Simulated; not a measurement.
# AlFe (Pm-3m): a volume series of phonon spectra

Aim: how the vibrations of AlFe shift with volume, and the expansion that follows.

Calculated with an electronic-structure code; DFT PBEsol, scalar-relativistic, plane waves, PAW.

### 1. The structure

It takes space group Pm-3m (No. 221, cubic). Conventional cell: a = 2.910 Å, b = 2.910 Å, c = 2.910 Å, α = 90.00°, β = 90.00°, γ = 90.00°. Al has 8 Fe at 2.52 Å nearest. Fe has 8 Al at 2.52 Å nearest. Farther neighbours are not listed.

### 2. A first coarse run

A cheap single point shows whether the cell is a metal or an insulator and how far it is from rest; that sets the k-mesh and the occupations of what follows.

Contents of input.yaml:

```yaml
crystal:
  lattice:
    - [2.91, 0.0, 0.0]
    - [0.0, 2.91, 0.0]
    - [0.0, 0.0, 2.91]
  atoms:
    - { symbol: Al, position: [0.0, 0.0, 0.0] }
    - { symbol: Fe, position: [0.5, 0.5, 0.5], spin: 4.0 }
kpoints:
  mp_grid: { grid: [6, 6, 6] }
hamiltonian:
  xc: pbesol
scf:
  occupations: { method: gaussian, width: 0.1 }
  lower_state_search: "off"
output:
  forces: true
  stress: true
  eigenvalues: true
  populations: true
magnetization:
  spin_polarized: true
```

The run is started by

```bash
$ dft run input.yaml --threads 4 --pin off --max-ram 8192MiB --backend cpu --events-out ev --progress --plain --runs-dir out
```

Numbers of over 12 decimals in the logs are rounded to 6 here.

Log:

```text
Engine: dft, x86_64-unknown-linux-gnu
Pseudopotentials: kind: paw
Pseudopotential: Al, paw, valence charge 3, recommended cutoff 420 eV (normal), Al.paw
Pseudopotential: Fe, paw, valence charge 16, recommended cutoff 420 eV (normal), Fe.paw
Functional definition: PBEsol
  exchange = pbesol_x
  correlation = pbesol_c
Crystal: 2 atoms, lattice volume = 24.642 Å³
Basis set: ecut = 420 eV, 461 PW (Γ), exchange–correlation on 40×40×40 points (8 copies of the dense FFT grid, shifted against one another)
Bands: 16, of which v1, the nominal top of the filled ones, is band 10 counted from 1 (9 counted from 0)
Symmetry: 48 space group operations
Space group: Pm-3m (ITA 221), of the structure as read, at distance tolerance 2.9e-5 Å
Magnetic group: BNS 221.92 (UNI 1594), of the structure as read, at distance tolerance 2.9e-5 Å
k-points: 20 of 216
Non-local potential: Al, projectors of the file, l = 0: 2, l = 1: 2, l = 2: 1
Non-local potential: Fe, projectors of the file, l = 0: 3, l = 1: 2, l = 2: 3, l = 3: 1
PAW form: soft (Blöchl's): semilocal exchange-correlation on the pseudo side does not see the compensation charge
PAW frozen core: Al, regenerated for the run's functional, and the local potential with it (the file was generated under x = pbe(κ = 0.804, μ = 0.219515), c = pbe(β = 0.066725))
PAW frozen core: Fe, regenerated for the run's functional, and the local potential with it (the file was generated under x = pbe(κ = 0.804, μ = 0.219515), c = pbe(β = 0.066725))
PAW one-centre angular grid: Al, 110 points (default); XC on 64 Gauss nodes
PAW one-centre angular grid: Fe, 590 points (default); XC on 64 Gauss nodes
Initial density: superposition of atomic densities (chi_scale 0.1, normalization cell)
Starting moments: Σ|m| = 4 μB on 1 of 2 sites
Initial wavefunctions: pseudopotential atomic-orbital guess
Functional: x = pbesol(κ = 0.804, μ = 0.123457), c = pbesol(β = 0.046)
iter 1 solved again at ethr=1.41e-3 eV; its pass at ethr=3.10e-3 eV (dr2=2.69e-1 eV) is discarded
SCF iter   1: F=—  HF=-4973.365852 eV  |F-HF|=—  |Δ(HF+E_count)|=         —  Δρ=1.00e-1 (↑1.00e-1 ↓9.22e-2)  dr2=2.68e-1  dr2_m=2.05e0  M=2.353 μB ∫|m|=2.630 μB  β_m=0.30  ethr=1.41e-3  ⟨swp⟩=1.0  Hψ=3822  notcnv=0
Mixer restart at iter 1: flushing history
preconditioner: auto → none  [metal: Δε(μ)=0.056 eV  Ē_g=10.383 eV  σ=0.100 eV  W_gap=0.29  n_scr=6 (ndim 8)  ℏωp=24.8 eV  f_vac=0.000  D(μ)=3.33/eV (n_scr^D=56)  sad-step TF]
spin-set hold released at iteration 1 (the charge has settled, or the pull on large starting moments outlasts its swing): the magnetisation degrees of freedom join the quasi-Newton model from the next iteration; the mixer history was flushed
SCF iter   2: F=—  HF=-4973.537376 eV  |F-HF|=—  |Δ(HF+E_count)|=   1.72e-1  Δρ=8.61e-2 (↑8.61e-2 ↓8.13e-2)  dr2=2.10e-1  dr2_m=1.55e0  M=2.119 μB ∫|m|=2.454 μB  β_m=0.34  ethr=1.41e-3  ⟨swp⟩=2.0  Hψ=818  notcnv=0
SCF iter   3: F=—  HF=-4973.882086 eV  |F-HF|=—  |Δ(HF+E_count)|=   3.45e-1  Δρ=5.07e-2 (↑5.07e-2 ↓1.99e-2)  dr2=2.00e-1  dr2_m=2.69e-1  M=1.537 μB ∫|m|=1.923 μB  β_m=0.48  ethr=1.11e-3  ⟨swp⟩=2.5  Hψ=1073  notcnv=0  defer=5
SCF iter   4: F=—  HF=-4973.998611 eV  |F-HF|=—  |Δ(HF+E_count)|=   1.17e-1  Δρ=2.89e-2 (↑1.58e-2 ↓2.89e-2)  dr2=7.09e-2  dr2_m=8.53e-2  M=0.834 μB ∫|m|=1.173 μB  β_m=0.52  ethr=1.05e-3  ⟨swp⟩=3.1  Hψ=1410  notcnv=0  defer=31
SCF iter   5: F=—  HF=-4974.026456 eV  |F-HF|=—  |Δ(HF+E_count)|=   2.78e-2  Δρ=1.14e-2 (↑1.02e-2 ↓1.14e-2)  dr2=5.66e-3  dr2_m=2.21e-2  M=0.719 μB ∫|m|=0.958 μB  β_m=0.76  ethr=3.73e-4  ⟨swp⟩=1.9  Hψ=916  notcnv=0  defer=31
SCF iter   6: F=—  HF=-4974.045090 eV  |F-HF|=—  |Δ(HF+E_count)|=   1.86e-2  Δρ=1.13e-2 (↑1.13e-2 ↓6.54e-3)  dr2=6.40e-3  dr2_m=1.66e-2  M=0.671 μB ∫|m|=0.741 μB  β_m=0.79  ethr=2.98e-5  ⟨swp⟩=2.0  Hψ=1278  notcnv=0  defer=34
SCF iter   7: F=—  HF=-4974.049454 eV  |F-HF|=—  |Δ(HF+E_count)|=   4.36e-3  Δρ=3.21e-3 (↑3.21e-3 ↓1.12e-3)  dr2=9.51e-4  dr2_m=1.05e-3  M=0.740 μB ∫|m|=0.851 μB  β_m=0.74  ethr=2.98e-5  ⟨swp⟩=2.0  Hψ=950  notcnv=0  defer=52
SCF iter   8: F=—  HF=-4974.049800 eV  |F-HF|=—  |Δ(HF+E_count)|=   3.45e-4  Δρ=2.37e-3 (↑2.37e-3 ↓8.27e-4)  dr2=5.47e-4  dr2_m=5.71e-4  M=0.741 μB ∫|m|=0.845 μB  β_m=0.87  ethr=5.01e-6  ⟨swp⟩=1.0  Hψ=592  notcnv=0  defer=54
SCF iter   9: F=—  HF=-4974.050029 eV  |F-HF|=—  |Δ(HF+E_count)|=   2.29e-4  Δρ=6.05e-4 (↑6.05e-4 ↓1.96e-4)  dr2=3.88e-5  dr2_m=3.56e-5  M=0.738 μB ∫|m|=0.834 μB  β_m=0.93  ethr=2.88e-6  ⟨swp⟩=1.4  Hψ=633  notcnv=0  defer=54
SCF iter  10: F=—  HF=-4974.050062 eV  |F-HF|=—  |Δ(HF+E_count)|=   3.30e-5  Δρ=8.32e-5 (↑8.32e-5 ↓6.47e-5)  dr2=8.67e-8  dr2_m=1.20e-6  M=0.738 μB ∫|m|=0.830 μB  β_m=0.97  ethr=2.04e-7  ⟨swp⟩=1.5  Hψ=663  notcnv=0  defer=54
iter 11 met the thresholds in force, and the SCF goes on: an eigenvalue changes by 1.00 meV, over its tolerance of 0.50 meV (output.eigenvalues, Limitations)
SCF iter  11: F=-4974.050063 eV  HF=-4974.050063 eV  |F-HF|=3.04e-8  |Δ(HF+E_count)|=   5.66e-7  Δρ=7.56e-6 (↑6.56e-6 ↓7.56e-6)  dr2=3.24e-8  dr2_m=3.46e-10  M=0.737 μB ∫|m|=0.830 μB  β_m=0.83  ethr=4.56e-10  ⟨swp⟩=7.7  Hψ=2839  notcnv=0
SCF iter  12: F=-4974.050063 eV  HF=-4974.050063 eV  |F-HF|=8.85e-10  |Δ(HF+E_count)|=   3.66e-9  Δρ=2.83e-6 (↑9.12e-7 ↓2.83e-6)  dr2=1.17e-9  dr2_m=6.62e-10  M=0.737 μB ∫|m|=0.830 μB  ethr=1.70e-10  ⟨swp⟩=2.0  Hψ=1762  notcnv=0
SCF 1 converged in 12 iterations: F = -4974.050063 eV  dr2 = 1.17e-9
  greatest PAW one-centre occupation: 1.001 electrons in one spin orbital (limit 2), on the Fe atom at site 1 (counted from 0), in its partial waves of l = 1
SCF converged after 12 iterations
an eigenvalue changed by more than its tolerance at an iteration that met the thresholds in force, so the SCF went on 1 time: the last check found none over its tolerance
Magnetization: 0.7374 μB (9.8687 up, 9.1313 down)
Absolute magnetization: 0.8298 μB (∫|ρ↑−ρ↓|, with the PAW one-centre terms)
Spin contamination: 0.0084 ħ² per cell (⟨S²⟩ above its minimum at these occupations)
Per-site moments (μB) at R_I (Å): [(-0.024690, 1.039555), (0.764170, 1.039555)]
Free energy (F): -4974.050063 eV
Harris-Foulkes:  -4974.050063 eV  (|F-HF|=8.85e-10)
Internal energy: -4974.040382 eV  (E = F + TS)
E sigma→0 (E₀):  -4974.045222 eV
Entropy (-TS):   -0.009680 eV (-4.840 meV/atom)
Fermi energy:    13.310312 eV
--- Per-component energies (eV) ---
  E_band       = -259.367952
  E_kinetic    = 380.062316
  E_local      = -2784.328928  (includes V_loc(G=0)·N_el)
  E_nonlocal   = 228.133411
  E_hartree    = 1200.336846
  E_xc         = -158.148539
  E_vxc        = -182.709505  (∫ρ·V_xc dr)
  E_paw        = -1789.533505  (= ΣΔE_a)
  E_vpaw       = -301.202108  (= ΣTr[D̂ρ^β])
  E_aug_tail   = 0.000778  (compensation charges beyond the density's cutoff)
  E_ewald      = -2050.761102
  E_core_change = 0.198341  (= ΣΔE_core)
  E_smearing   = -0.009680  (= −TS)
  E_closure    = -0.000000  (closes the sum)
  Σ components = -4974.050063   (vs F -4974.050063, Δ=0.00e0)
--- Forces (eV/Å), atoms counted from 1 ---
  atom   1  Al    -0.00000000     0.00000000     0.00000000
  atom   2  Fe     0.00000000    -0.00000000     0.00000000
  max |Σ_I F_I| component: 5.68e-29 eV/Å
--- Stress (GPa, compression-positive) ---
      -11.120818      -0.000000       0.000000
        0.000000     -11.120818       0.000000
        0.000000      -0.000000     -11.120818
  P = ⅓ Tr σ = -11.1208 GPa (-111.208 kbar)
--- Band table (eV; the first three rows and the last of 40) ---
  k-point 0 ↑: bands = [... 6 lower, 10.9170, 12.9195, 12.9195, 12.9195, 19.4339, 19.4339, 19.4339, 22.4538, ... 2 higher]
  k-point 1 ↑: bands = [... 6 lower, 11.0543, 12.6580, 12.6580, 12.9481, 16.7393, 20.1326, 20.1326, 22.3418, ... 2 higher]
  k-point 2 ↑: bands = [... 6 lower, 11.3480, 12.2120, 12.2120, 13.0057, 14.5391, 21.9112, 21.9112, 22.0693, ... 2 higher]
  k-point 19 ↓: bands = [... 6 lower, 10.2696, 14.2945, 14.2945, 16.2840, 16.2840, 16.2840, 17.1922, 19.4889, ... 2 higher]
--- Löwdin populations: 2 sites ---
  site symbol       q [e]    m [muB]
     0     Al      3.1591    -0.0494
     1     Fe     15.6763     0.7895
  spilling = 0.008661 (of n_electrons = 19.000000)
```

Wall time 0.6 s (4 threads of Intel Xeon 6975P-C (Granite Rapids), shared host); peak memory 0.33 GiB; 1.5 s of CPU time.

Numbers from this step:

| Property | Result |
| --- | --- |
| magnetization | 0.7374 μB |
| absolute magnetization | 0.8298 μB |
| site moments | -0.02469, 0.7642 μB |
| pressure | -11.12 GPa |
| volume per atom | 12.32 Å³ |
| gap on the k-mesh | 0 eV |

Site moment by atom:

```
atom  site moment (μB)
 Al1            -0.025
 Fe2             0.764
```

The start is under -11 GPa at this level and looks like a metal on this mesh.

### 3. A loose first relaxation

The start is far from rest, so a relaxation with loose thresholds first brings it near the minimum.

input.yaml, the sections that differ from step 2:

```yaml
crystal:
  lattice:
    - [2.91, 0.0, 0.0]
    - [0.0, 2.91, 0.0]
    - [0.0, 0.0, 2.91]
  atoms:
    - { symbol: Al, position: [0.0, 0.0, 0.0] }
    - { symbol: Fe, position: [0.5, 0.5, 0.5], spin: 0.84 }
scf:
  occupations: { method: gaussian, width: 0.1 }
relax:
  adjacent_minimum: "off"
  f_tol: 0.05
  max_steps: 80
  cell: { stress_tol: 0.5 }
# kpoints, hamiltonian, output, magnetization: as in step 2
```

Log:

```text
[...]
Crystal: 2 atoms, lattice volume = 24.642 Å³
Basis set: ecut = 420 eV, 461 PW (Γ), exchange–correlation on 40×40×40 points (8 copies of the dense FFT grid, shifted against one another)
Bands: 14, of which v1, the nominal top of the filled ones, is band 10 counted from 1 (9 counted from 0)
Symmetry: 48 space group operations
[...]
k-points: 20 of 216
[...]
Starting moments: Σ|m| = 0.84 μB on 1 of 2 sites
[...]
SCF iter   1: F=—  HF=-4973.712358 eV  |F-HF|=—  |Δ(HF+E_count)|=         —  Δρ=5.49e-2 (↑5.49e-2 ↓5.20e-2)  dr2=1.68e0  dr2_m=2.36e-2  M=0.743 μB ∫|m|=0.839 μB  β_m=0.30  ethr=3.10e-3  ⟨swp⟩=4.2  Hψ=2634  notcnv=0
[...]
SCF iter  12: F=-4974.050063 eV  HF=-4974.050063 eV  |F-HF|=4.55e-11  |Δ(HF+E_count)|=   4.23e-9  Δρ=3.41e-7 (↑3.41e-7 ↓2.45e-7)  dr2=6.79e-11  dr2_m=1.64e-12  M=0.737 μB ∫|m|=0.830 μB  ethr=2.03e-10  ⟨swp⟩=3.1  Hψ=1881  notcnv=0
SCF 1 converged in 12 iterations: F = -4974.050063 eV  dr2 = 6.79e-11
[...]
relax step   1: F+E_penalty+E_count = -4974.05006259 eV  Δ(F+E_penalty+E_count) = +0.000e0 eV  max|allowed force component| = 6.247e-29 eV/Å  Δτ_max = 0.0000 Å  P = -11.121 GPa  Ω = 24.642 Å³  (12 SCF iters, dr2 threshold 1.00e-7 eV, accepted)
Crystal: 2 atoms, lattice volume = 23.519 Å³
[...]
Starting moments: Σ|m| = 0.84 μB on 1 of 2 sites; this step starts from the density that it was given
[...]
SCF iter  10: F=-4974.103736 eV  HF=-4974.103736 eV  |F-HF|=2.10e-9  |Δ(HF+E_count)|=   1.78e-8  Δρ=1.93e-6 (↑1.40e-6 ↓1.93e-6)  dr2=2.29e-9  dr2_m=3.35e-11  M=0.715 μB ∫|m|=0.796 μB  ethr=1.53e-10  ⟨swp⟩=2.0  Hψ=1673  notcnv=0
SCF 2 converged in 10 iterations: F = -4974.103736 eV  dr2 = 2.29e-9
relax step   2: F+E_penalty+E_count = -4974.10373568 eV  Δ(F+E_penalty+E_count) = -5.367e-2 eV  max|allowed force component| = 2.063e-30 eV/Å  Δτ_max = 0.0000 Å  P = -3.755 GPa  Ω = 23.519 Å³  energy of the carried Pulay correction = +4.979e-4 eV  (10 SCF iters, dr2 threshold 2.00e-7 eV, accepted)
Crystal: 2 atoms, lattice volume = 22.985 Å³
[...]
SCF iter   9: F=-4974.109660 eV  HF=-4974.109660 eV  |F-HF|=1.80e-8  |Δ(HF+E_count)|=   3.03e-8  Δρ=6.75e-6 (↑3.04e-6 ↓6.75e-6)  dr2=1.99e-8  dr2_m=9.76e-10  M=0.697 μB ∫|m|=0.774 μB  ethr=1.37e-10  ⟨swp⟩=1.9  Hψ=1788  notcnv=0
SCF 3 converged in 9 iterations: F = -4974.109660 eV  dr2 = 1.99e-8
relax step   3: F+E_penalty+E_count = -4974.10966027 eV  Δ(F+E_penalty+E_count) = -5.925e-3 eV  max|allowed force component| = 5.407e-30 eV/Å  Δτ_max = 0.0000 Å  P = +0.426 GPa  Ω = 22.985 Å³  energy of the carried Pulay correction = +7.428e-4 eV  (9 SCF iters, dr2 threshold 2.00e-7 eV, accepted)
[...]
SCF iter   6: F=-4974.109141 eV  HF=-4974.109141 eV  |F-HF|=6.33e-10  |Δ(HF+E_count)|=   8.89e-9  Δρ=1.16e-6 (↑7.12e-7 ↓1.16e-6)  dr2=7.31e-10  dr2_m=1.57e-11  M=0.697 μB ∫|m|=0.774 μB  ethr=4.61e-12  ⟨swp⟩=2.0  Hψ=1881  notcnv=0
SCF 4 converged in 6 iterations: F = -4974.109141 eV  dr2 = 7.31e-10
relax step   4: F+E_penalty+E_count = -4974.10914126 eV  Δ(F+E_penalty+E_count) = +5.190e-4 eV  max|allowed force component| = 3.205e-30 eV/Å  Δτ_max = 0.0000 Å  P = +0.393 GPa  Ω = 22.985 Å³  stress off target by 3.93e-1 GPa  SCF on the basis re-selected at this cell (its energy is not comparable with the rows above)  (6 SCF iters)
basis re-selected at this cell: Δ(F+E_penalty+E_count) = +5.190e-4 eV, ΔP = -0.033 GPa vs the last step (what re-selecting the basis moved, of the pressure what is left beyond the Pulay correction that the steps carried, after the strain that the cell walked since its last selection, with what the two solves' SCF thresholds leave and, on support functions, any second-order correction that the steps lacked; it is no m [...]
SCF converged after 6 iterations
Magnetization: 0.6972 μB (9.8486 up, 9.1514 down)
Absolute magnetization: 0.7743 μB (∫|ρ↑−ρ↓|, with the PAW one-centre terms)
[...]
Per-site moments (μB) at R_I (Å): [(-0.019899, 1.015713), (0.714429, 1.015713)]
Free energy (F): -4974.109141 eV
[...]
Internal energy: -4974.099864 eV  (E = F + TS)
E sigma→0 (E₀):  -4974.104502 eV
Entropy (-TS):   -0.009278 eV (-4.639 meV/atom)
Fermi energy:    14.405159 eV
[...]
--- Stress (GPa, compression-positive) ---
        0.392920      -0.000000      -0.000000
        0.000000       0.392920       0.000000
       -0.000000       0.000000       0.392920
  P = ⅓ Tr σ = 0.3929 GPa (3.929 kbar)
--- Band table (eV; the first three rows and the last of 40) ---
  k-point 0 ↑: bands = [... 6 lower, 11.8345, 14.1055, 14.1055, 14.1055, 20.9789, 20.9789, 20.9789, 23.9528]
  k-point 1 ↑: bands = [... 6 lower, 11.9877, 13.8163, 13.8163, 14.1377, 18.1854, 21.7144, 21.7144, 23.7901]
  k-point 2 ↑: bands = [... 6 lower, 12.3175, 13.3245, 13.3245, 14.2029, 15.8850, 23.3998, 23.5631, 23.5631]
  k-point 19 ↓: bands = [... 6 lower, 11.1419, 15.5165, 15.5165, 17.5152, 17.5152, 17.5152, 18.9990, 21.0860]
--- Relaxed structure (3 steps of the walk, 3 accepted, 1 SCFs on fresh bases) ---
  F+E_penalty+E_count = -4974.10914126 eV   max|allowed force component| = 3.205e-30 eV/Å   (the final SCF, on the basis selected at the relaxed cell)
  cell:  # Å, volume = 22.9852 Å³
    - [2.843258, 0, 0]
    - [0, 2.843258, 0.0]
    - [0, 0.0, 2.843258]
  atoms:
    - { symbol: Al, position: [0, 0, 0] }
    - { symbol: Fe, position: [0.5, 0.5, 0.5] }
--- Löwdin populations: 2 sites ---
  site symbol       q [e]    m [muB]
     0     Al      3.1184    -0.0415
     1     Fe     15.7166     0.7413
  spilling = 0.008685 (of n_electrons = 19.000000)
```

Run time: 1.7 s. Hardware: 4 threads; peak memory 0.36 GiB.

The steps of the relaxation:

```
step  energy less that of the first step (eV)  largest force component (eV/Å)  pressure (GPa)  volume (Å³)
   1                                   0.0000                          0.0000          -11.12        24.64
   2                                  -0.0537                          0.0000           -3.75        23.52
   3                                  -0.0596                          0.0000            0.43        22.99
  4*                                  -0.0591                          0.0000            0.39        22.99
```

Relaxation steps marked * repeat the geometry before them on a plane-wave basis chosen anew for their cell, so energy and pressure can jump there.

The run keeps the 48 symmetry operations that it works with, so distortions that break them were not tested.

```
conventional cell, symmetrised  before  after  change
                         a (Å)   2.910  2.843  -2.3 %
                         b (Å)   2.910  2.843  -2.3 %
                         c (Å)   2.910  2.843  -2.3 %
              volume (Å³/atom)   12.32  11.49  -6.7 %
```

Final coordinates:

```
Al Fe
1.0
     2.84326    0.00000    0.00000
     0.00000    2.84326    0.00000
     0.00000    0.00000    2.84326
Al Fe
1 1
Direct
  0.00000 0.00000 0.00000
  0.50000 0.50000 0.50000
```

Numbers from this step:

```
magnetization          : 0.6972 μB
absolute magnetization : 0.7743 μB
site moments           : -0.01990, 0.7144 μB
pressure               : 0.3929 GPa
volume per atom        : 11.49 Å³
```

Site moment by atom:

```
atom  site moment (μB)
 Al1            -0.020
 Fe2             0.714
```

The relaxation ends with a pressure of 0.39 GPa.

### 4. Relaxation

Phonons are second derivatives about a minimum, so cell and atoms are relaxed first, inside the symmetry of the start.

input.yaml, the sections that differ from step 3:

```yaml
crystal:
  lattice:
    - [2.8432578876, 0.0, 0.0]
    - [0.0, 2.8432578876, 0.0]
    - [0.0, 0.0, 2.8432578876]
  atoms:
    - { symbol: Al, position: [0.0, 0.0, 0.0] }
    - { symbol: Fe, position: [0.5, 0.5, 0.5], spin: 0.79 }
kpoints:
  mp_grid: { grid: [14, 14, 14] }
relax:
  adjacent_minimum: "off"
  f_tol: 0.005
  max_steps: 80
  cell: { stress_tol: 0.05 }
# hamiltonian, scf, output, magnetization: as in step 3
```

Log:

```text
[...]
Crystal: 2 atoms, lattice volume = 22.985 Å³
Basis set: ecut = 420 eV, 461 PW (Γ), exchange–correlation on 40×40×40 points (8 copies of the dense FFT grid, shifted against one another)
Bands: 14, of which v1, the nominal top of the filled ones, is band 10 counted from 1 (9 counted from 0)
Symmetry: 48 space group operations
[...]
cell:  # Å, volume = 23.0277 Å³
    - [2.845008, 0, 0.0]
    - [0, 2.845008, 0.0]
    - [0.0, 0.0, 2.845008]
  atoms:
    - { symbol: Al, position: [0, 0, 0] }
    - { symbol: Fe, position: [0.5, 0.5, 0.5] }
--- Löwdin populations: 2 sites ---
  site symbol       q [e]    m [muB]
     0     Al      3.1239    -0.0527
     1     Fe     15.7169     0.7117
  spilling = 0.008376 (of n_electrons = 19.000000)
[key lines of the parts left out:]
SCF converged after 7 iterations
Magnetization: 0.6588 μB (9.8294 up, 9.1706 down)
Free energy (F): -4974.097353 eV
Fermi energy:    14.439013 eV
P = ⅓ Tr σ = -0.0003 GPa (-0.003 kbar)
```

The job ended after 5.4 s (4 threads; peak memory 0.44 GiB; 17 s of CPU time).

Little changed from the start: no atom moved by 0.005 Å and no cell edge by 0.1 %.

Numbers from this step:

| Quantity | Value |
| --- | --- |
| magnetization | 0.6588 μB |
| absolute magnetization | 0.7433 μB |
| site moments | -0.02255, 0.6825 μB |
| pressure | -2.60e-4 GPa |
| volume per atom | 11.51 Å³ |

(Continued in part 2 of 4.)

[Logs are printed without paths, hosts, clocks, repeated set-up lines and the standing remarks that a program may print on its own settings, such as how far it seeks lower states.]

[Hosts, paths, dates, database ids (printed as entryN), source tags and the programs' standing remarks are cut or masked in the printed files.]

[A step with changed settings may run another functional than the one named; its input shows which.]

[Of the runs on displaced cells, only some may be shown.]
